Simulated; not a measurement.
## λ, α²F and ρ(T) of Rh-Ir-Rh stack of (111) layers

How good a conductor is Rh-Ir-Rh stack of (111) layers when only phonons scatter, and how much computing does the answer need?

Main program and level: unnamed code; DFT PBEsol, scalar-relativistic, plane waves, PAW; PAW set soft_1.

This is a report of a sequence of runs, with most program output left out.

### 1. The structure

The cell holds 3 atoms: 2 Rh and 1 Ir. Cell: a = 2.715 Å, b = 2.715 Å, c = 15.434 Å, α = 90.0°, β = 90.0°, γ = 120.0°. Vacuum lies along c.

### 2. A first look on a coarse mesh

One cheap point first: pressure, gap and cost.

Input file input.yaml:

```yaml
crystal:
  lattice:
    - [2.71529, 0.0, 0.0]
    - [-1.35765, 2.35151, 0.0]
    - [0.0, 0.0, 15.43405]
  atoms:
    - { symbol: Rh, position: [0.0, 0.0, 0.35635494] }
    - { symbol: Ir, position: [0.33333333, 0.66666667, 0.5] }
    - { symbol: Rh, position: [0.66666667, 0.33333333, 0.64364506] }
  periodic: [true, true, false]
kpoints:
  mp_grid: { grid: [9, 9, 1] }
hamiltonian:
  xc: pbesol
  pseudopotentials: { kind: paw, paw: { folder: soft_1 }, xc_functional: pbe }
scf:
  occupations: { method: gaussian, width: 0.1 }
output:
  forces: true
  stress: true
  eigenvalues: true
```

On the command line:

```console
$ dft run input.yaml --threads 8 --pin off --max-ram 20480MiB --backend cpu --events-out ev --progress --plain --runs-dir out
```

Run time: 1.1 s. Hardware: 8 threads of Arm Neoverse V2, shared host; peak memory 0.64 GiB; 6.5 s of CPU time.

This step gave:

| Item | Value |
| --- | --- |
| metallic on mesh | yes |
| gap on the k-mesh | 0 eV |

### 3. Rough relaxation

The start is far from rest, so a relaxation with loose thresholds does the first part.

input.yaml: that of step 2 with these lines changed.

```diff
@@ -21 +21,6 @@
   eigenvalues: true
+relax:
+  adjacent_minimum: "off"
+  f_tol: 0.05
+  max_steps: 80
+  cell: { stress_2d_tol: 0.02 }
```

The job ended after 8 s (8 threads; peak memory 0.64 GiB; 52 s of CPU time).

Relaxation path:

```
step  energy less that of the first step (eV)  largest force component (eV/Å)  volume (Å³)
   1                                   0.0000                          0.9911       208.59
   2                                   0.2163                          2.4050       192.37
   3                                  -0.1756                          0.2724       201.04
   4                                  -0.1837                          0.0207       199.84
   5                                  -0.1837                          0.0009       199.92
  6*                                  -0.1828                          0.0006       199.92
   7                                  -0.1828                          0.0000       199.94
  8*                                  -0.1828                          0.0000       199.94
```

Relaxation steps marked * repeat the geometry before them on a plane-wave basis chosen anew for their cell, so energy and pressure can jump there. Relaxation step 2 was tried and not accepted.

Forces are held to the 12 operations that the run works with; a distortion that breaks them can't arise in this run.

```
cell as run  before  after  change
      a (Å)   2.715  2.658  -2.1 %
      b (Å)   2.715  2.658  -2.1 %
```

The atoms that moved most (Å, along periodic axes as changes of fractional coordinates times the final cell, across vacuum about the mean position):

```
atom     dx     dy      dz  length
 Rh3  0.000  0.000  -0.068   0.068
 Rh1  0.000  0.000   0.068   0.068
```

The relaxed structure:

```cif
data_structure
_symmetry_space_group_name_H-M 'P 1'
_symmetry_Int_Tables_number 1
_cell_length_a 2.6584
_cell_length_b 2.6584
_cell_length_c 32.6681
_cell_angle_alpha 90.000
_cell_angle_beta 90.000
_cell_angle_gamma 120.000
_cell_volume 199.94
loop_
_atom_site_label
_atom_site_type_symbol
_atom_site_fract_x
_atom_site_fract_y
_atom_site_fract_z
_atom_site_occupancy
Rh1 Rh 0.00000 0.00000 0.17045 1
Ir2 Ir 0.33333 0.66667 0.23623 1
Rh3 Rh 0.66667 0.33333 0.30200 1
```

The relaxation ends with a largest force component of 3.2e-5 eV/Å.

### 4. Relaxation

The structure is brought to rest under this functional.

Input file input.yaml:

```yaml
crystal:
  lattice:
    - [2.6583887099, 2.8263e-06, 0.0]
    - [-1.3291968025, 2.3022307428, 0.0]
    - [0.0, 0.0, 32.6681001532]
  atoms:
    - { symbol: Rh, position: [0.0, 0.0, 0.1704485707] }
    - { symbol: Ir, position: [0.3333333333, 0.6666666667, 0.2362250931] }
    - { symbol: Rh, position: [0.6666666667, 0.3333333333, 0.3020016155] }
  periodic: [true, true, false]
kpoints:
  mp_grid: { grid: [12, 12, 1] }
hamiltonian:
  xc: pbesol
  pseudopotentials: { kind: paw, paw: { folder: soft_1 }, xc_functional: pbe }
scf:
  occupations: { method: gaussian, width: 0.1 }
output:
  forces: true
  stress: true
  eigenvalues: true
  write_density: true
  write_potential: true
  elf: true
  volumetric_format: npy
relax:
  adjacent_minimum: "off"
  f_tol: 0.005
  max_steps: 80
  cell: { stress_2d_tol: 0.02 }
```

Run time: 5.1 s. Hardware: 8 threads; peak memory 0.7 GiB; 35 s of CPU time.

Little changed from the start: no atom moved by 0.005 Å and no cell edge by 0.1 %.

Valence density in the ca plane at fractional y = 0.333, with atoms of Rh within 0.2 Å of it. It is the smooth field of the valence electrons, not physical close to the nuclei.

Ten steps, logarithmic in the rise over the least value, from '0' (0 e/Å³) to '9' (13 e/Å³), each cell a mean:
```
00000000000012333222343334676420000000000000
00000000000011222222232236898621000000000000
00000000000011222212222236999631000000000000
00000000000011222222233235898621000000000000
00000000000012343223344334566310000000000000
00000000000013455333555322343210000000000000
00000000000013565433565422232210000000000000
00000000000012454333454323343210000000000000
```
Columns run along c (16.0 Å, from fractional 0.00 to 0.49 of the cell), rows up along a (2.7 Å). Atoms in or near the plane, at fractional coordinates: Rh at (0.30, 0.67).

Electrostatic potential energy in the ca plane at fractional y = 0.333, with atoms of Rh within 0.2 Å of it. With pseudopotentials it is smooth inside the atoms' cores, unlike the true potential.

Ten even steps from '0' (-55 eV) to '9' (0 eV), each cell a mean:
```
99999999999999877898777886201689999999999999
99999999999999988999888883000379999999999999
99999999999999999999988872000279999999999999
99999999999999988999888883000389999999999999
99999999999998767888766887313799999999999999
99999999999998535787534788777899999999999999
99999999999997524787423789888999999999999999
99999999999998645787535788767899999999999999
```
Columns run along c (16.0 Å, from fractional 0.00 to 0.49 of the cell; values clipped at the 3rd and 97th percentile), rows up along a (2.7 Å). Atoms in or near the plane, at fractional coordinates: Rh at (0.30, 0.67).

ELF in the ca plane at fractional y = 0.333, with atoms of Rh within 0.2 Å of it. It is the smooth field of the valence electrons, not physical close to the nuclei.

Values, 5 rows by 16 columns, each cell a mean:
```
0.00 0.00 0.01 0.08 0.22 0.26 0.22 0.28 0.28 0.47 0.48 0.12 0.03 0.00 0.00 0.00
0.00 0.00 0.01 0.09 0.26 0.28 0.19 0.28 0.28 0.58 0.60 0.11 0.03 0.00 0.00 0.00
0.00 0.00 0.01 0.08 0.22 0.25 0.22 0.29 0.28 0.46 0.47 0.12 0.03 0.00 0.00 0.00
0.00 0.00 0.01 0.07 0.18 0.37 0.28 0.36 0.33 0.26 0.27 0.17 0.04 0.00 0.00 0.00
0.00 0.00 0.01 0.07 0.18 0.38 0.29 0.36 0.33 0.25 0.27 0.17 0.04 0.00 0.00 0.00
```
Columns run along c (16.0 Å, from fractional 0.00 to 0.49 of the cell), rows up along a (2.7 Å). Atoms in or near the plane, at fractional coordinates: Rh at (0.30, 0.67).

### 5. Relaxing tightly for phonons

Phonons are second derivatives about the minimum, so the remaining forces must be small: the thresholds are tightened.

input.yaml, the sections that differ from step 4:

```yaml
crystal:
  lattice:
    - [2.6573879161, 2.8252e-06, 0.0]
    - [-1.3286964047, 2.3013640305, 0.0]
    - [0.0, 0.0, 32.6681001532]
  atoms:
    - { symbol: Rh, position: [0.0, 0.0, 0.1703804491] }
    - { symbol: Ir, position: [0.3333333333, 0.6666666667, 0.2362250931] }
    - { symbol: Rh, position: [0.6666666667, 0.3333333333, 0.3020697371] }
  periodic: [true, true, false]
scf:
  occupations: { method: methfessel_paxton, width: 0.2 }
relax:
  adjacent_minimum: "off"
  f_tol: 0.001
  max_steps: 60
  cell: { stress_2d_tol: 0.002 }
# kpoints, hamiltonian, output: as in step 4
```

It took 5.2 s on 8 threads; peak memory 0.7 GiB; 35 s of CPU time.

Little changed from the start: no atom moved by 0.005 Å and no cell edge by 0.1 %.

Electrostatic potential energy in the ca plane at fractional y = 0.000, with atoms of Rh within 0.2 Å of it. With pseudopotentials it is smooth inside the atoms' cores, unlike the true potential.

Values in eV, 5 rows by 16 columns, each cell a mean:
```
  0   0   0   0 -11 -57 -30  -8  -6  -5  -5  -1   0   0   0   0
  0   0   0   0  -4 -24 -11 -22 -15 -16 -16  -2   0   0   0   0
  0   0   0   0  -2  -8  -6 -30 -20 -23 -22  -2   0   0   0   0
  0   0   0   0  -6 -39 -17 -16 -11 -11 -11  -1   0   0   0   0
  0   0   0  -1 -13 -59 -34  -6  -5  -4  -4  -1   0   0   0   0
```
Columns run along c (16.0 Å, from fractional 0.00 to 0.49 of the cell; values clipped at the 3rd and 97th percentile), rows up along a (2.7 Å). Atoms in or near the plane, at fractional coordinates: Rh at (0.17, 0.00).

ELF in the ca plane at fractional y = 0.000, with atoms of Rh within 0.2 Å of it. It is the smooth field of the valence electrons, not physical close to the nuclei.

Ten even steps from '0' (0.00) to '9' (0.75), each cell a mean:
```
00000000000125899633343322233332210000000000
00000000001124677433343332233322100000000000
00000000001223443333454333344322100000000000
00000000001233333333564343455321100000000000
00000000001223333333554333455321100000000000
00000000001123565333344332333322100000000000
00000000000125898533333322233332110000000000
00000000000126999633443222334433210000000000
```
Columns run along c (16.0 Å, from fractional 0.00 to 0.49 of the cell), rows up along a (2.7 Å). Atoms in or near the plane, at fractional coordinates: Rh at (0.17, 0.00).

Valence density in the ca plane at fractional y = 0.000, with atoms of Rh within 0.2 Å of it. It is the smooth field of the valence electrons, not physical close to the nuclei.

Values in units of 1e0 e/Å³, 5 rows by 16 columns, each cell a mean:
```
0.0 0.0 0.0 0.0 0.4 7.4 2.3 0.4 0.3 0.3 0.3 0.1 0.0 0.0 0.0 0.0
0.0 0.0 0.0 0.0 0.2 1.3 0.6 1.0 0.7 0.7 0.7 0.1 0.0 0.0 0.0 0.0
0.0 0.0 0.0 0.0 0.1 0.4 0.4 1.4 0.9 1.1 1.0 0.1 0.0 0.0 0.0 0.0
0.0 0.0 0.0 0.0 0.2 2.8 1.0 0.7 0.5 0.5 0.5 0.1 0.0 0.0 0.0 0.0
0.0 0.0 0.0 0.0 0.5 9.7 2.9 0.4 0.3 0.3 0.2 0.0 0.0 0.0 0.0 0.0
```
Columns run along c (16.0 Å, from fractional 0.00 to 0.49 of the cell), rows up along a (2.7 Å). Atoms in or near the plane, at fractional coordinates: Rh at (0.17, 0.00).

### 6. Phonons by linear response: q 2×2×1, k 8×8×1

Couplings are defined for a stable lattice alone, so phonons come first.

Input file input.yaml:

```yaml
crystal:
  lattice:
    - [2.6571336152, 2.8249e-06, 0.0]
    - [-1.328569254, 2.3011437996, 0.0]
    - [0.0, 0.0, 32.6681001532]
  atoms:
    - { symbol: Rh, position: [0.0, 0.0, 0.1703828301] }
    - { symbol: Ir, position: [0.3333333333, 0.6666666667, 0.2362250931] }
    - { symbol: Rh, position: [0.6666666667, 0.3333333333, 0.3020673561] }
  periodic: [true, true, false]
kpoints:
  mp_grid: { grid: [8, 8, 1] }
hamiltonian:
  xc: pbesol
  pseudopotentials: { kind: paw, paw: { folder: soft_1 }, xc_functional: pbe }
scf:
  occupations: { method: methfessel_paxton, width: 0.2 }
output:
  eigenvalues: true
phonons:
  method: dfpt
  qmesh: [2, 2, 1]
  temperatures: { t_max: 1000, t_step: 50 }
  qpath:
    path:
      - [0.0, 0.0, 0.0]
      - [0.5, 0.0, 0.0]
      - [0.33333333, 0.33333333, 0.0]
      - [0.0, 0.0, 0.0]
    npoints: 10
```

Elapsed: 56 s, on 8 threads; peak memory 1.2 GiB.

This step gave:

| Item | Value |
| --- | --- |
| zero point energy | 0.08382 eV/cell |
| share of imaginary modes in the plain interpolation between solved wavevectors | 0 |
| highest frequency, solved or plainly interpolated | 229.5 cm⁻¹ |

Solved on the 2×2×1 mesh alone; all other wavevectors are interpolated. Phonon branches along the path, in cm⁻¹:

```
  point  branch 1  branch 2  branch 3  branch 4  branch 5  branch 6  branch 7  branch 8  branch 9
      Γ         0         0         0        80        80       123       123       170       212
halfway        69        88       120       133       134       156       164       190       193
      M        82       116       148       151       159       183       198       203       230
halfway        78       134       158       162       166       186       195       200       222
      K        74       155       155       181       181       186       191       205       205
halfway        70       108       130       141       142       168       170       189       194
      Γ         0         0         0        80        80       123       123       170       212
```

Among the solved wavevectors the lowest mode, translations apart, is 79.9 cm⁻¹, so these are real on this k mesh.

### 7. Coupling and resistivity: q 3×3×1, k 9×9×1, scattering 18×18×1

Phonons, couplings and the Boltzmann equation in one run.

input.yaml: that of step 6 with these lines changed.

```diff
@@ -11,3 +11,3 @@
 kpoints:
-  mp_grid: { grid: [8, 8, 1] }
+  mp_grid: { grid: [9, 9, 1] }
 hamiltonian:
@@ -21,3 +21,3 @@
   method: dfpt
-  qmesh: [2, 2, 1]
+  qmesh: [3, 3, 1]
   temperatures: { t_max: 1000, t_step: 50 }
@@ -30 +30,4 @@
     npoints: 10
+  electrical_resistivity:
+    mesh: [18, 18, 1]
+    temperatures: [20.0, 50.0, 77.0, 100.0, 150.0, 200.0, 300.0, 400.0, 600.0, 800.0]
```

It took 2.6 min on 8 threads; peak memory 2.7 GiB.

Numbers from this step:

```yaml
zero_point_energy: 0.08901 eV/cell
highest_frequency_solved_or_plainly_interpolated: 236.6 cm⁻¹
cell_height: 32.67 Å
sheet_resistance_300k: 89 Ω/square, mean in the plane
resistivity_at_300_k: 29.07 μΩ cm, mean of the axes, of the whole cell with its vacuum
coupling_constant_lambda: 0.3706
density_of_states_at_the_fermi_level: 2.106 states/eV a spin and cell
log_mean_phonon_energy_omega_log: 17.76 meV
transport_coupling_constant_lambda_tr: 0.4397, 0.4397, 0 (xx, yy, zz)
drude_plasma_energy: 4.084, 4.084, 0 eV (xx, yy, zz), of the whole cell with its vacuum
second_moment_phonon_energy_omega: 19.31 meV, from the broadened α²F curve
```

Some points of the scattering mesh along the symmetry lines, up to three branches each (those of largest λ), at most 39 rows; the frequencies are those of the scattering step, which can differ from the solved and plainly interpolated ones; single rows converge slowly. Mode couplings:

```
    q1      q2  q3  branch  ħω (meV)     λ_q  half width (meV)
0.3333       0   0       1     11.37  0.0941            0.0804
0.3333       0   0       3     16.75  0.0881             0.164
0.3333       0   0       7     24.27  0.0504             0.196
0.3889  0.2222   0       1      13.7  0.0793            0.0985
0.3889  0.2222   0       2     19.35  0.0492             0.122
0.3889  0.2222   0       4     20.06  0.0925             0.246
0.2778  0.2778   0       1     13.77   0.082             0.103
0.2778  0.2778   0       2     18.39   0.129             0.289
0.2778  0.2778   0       6     23.62  0.0677              0.25
0.1111  0.1111   0       1      7.74  0.0337            0.0134
0.1111  0.1111   0       3     14.64  0.0395             0.056
0.1111  0.1111   0       4     16.34  0.0285            0.0503
```

By its own test the run is not converged in the mesh. λ = 0.371 and 89 Ω per square at 300 K. The run's own test puts 12 % between its two finest meshes on the component of the resistivity at 300 K that moves most, so it is not converged.

(Continued in part 2 of 2.)

[Logs are printed without paths, hosts, clocks, repeated set-up lines and the standing remarks that a program may print on its own settings, such as how far it seeks lower states.]

[Hosts, paths, dates, database ids (printed as entryN), source tags and the programs' standing remarks are cut or masked in the printed files.]
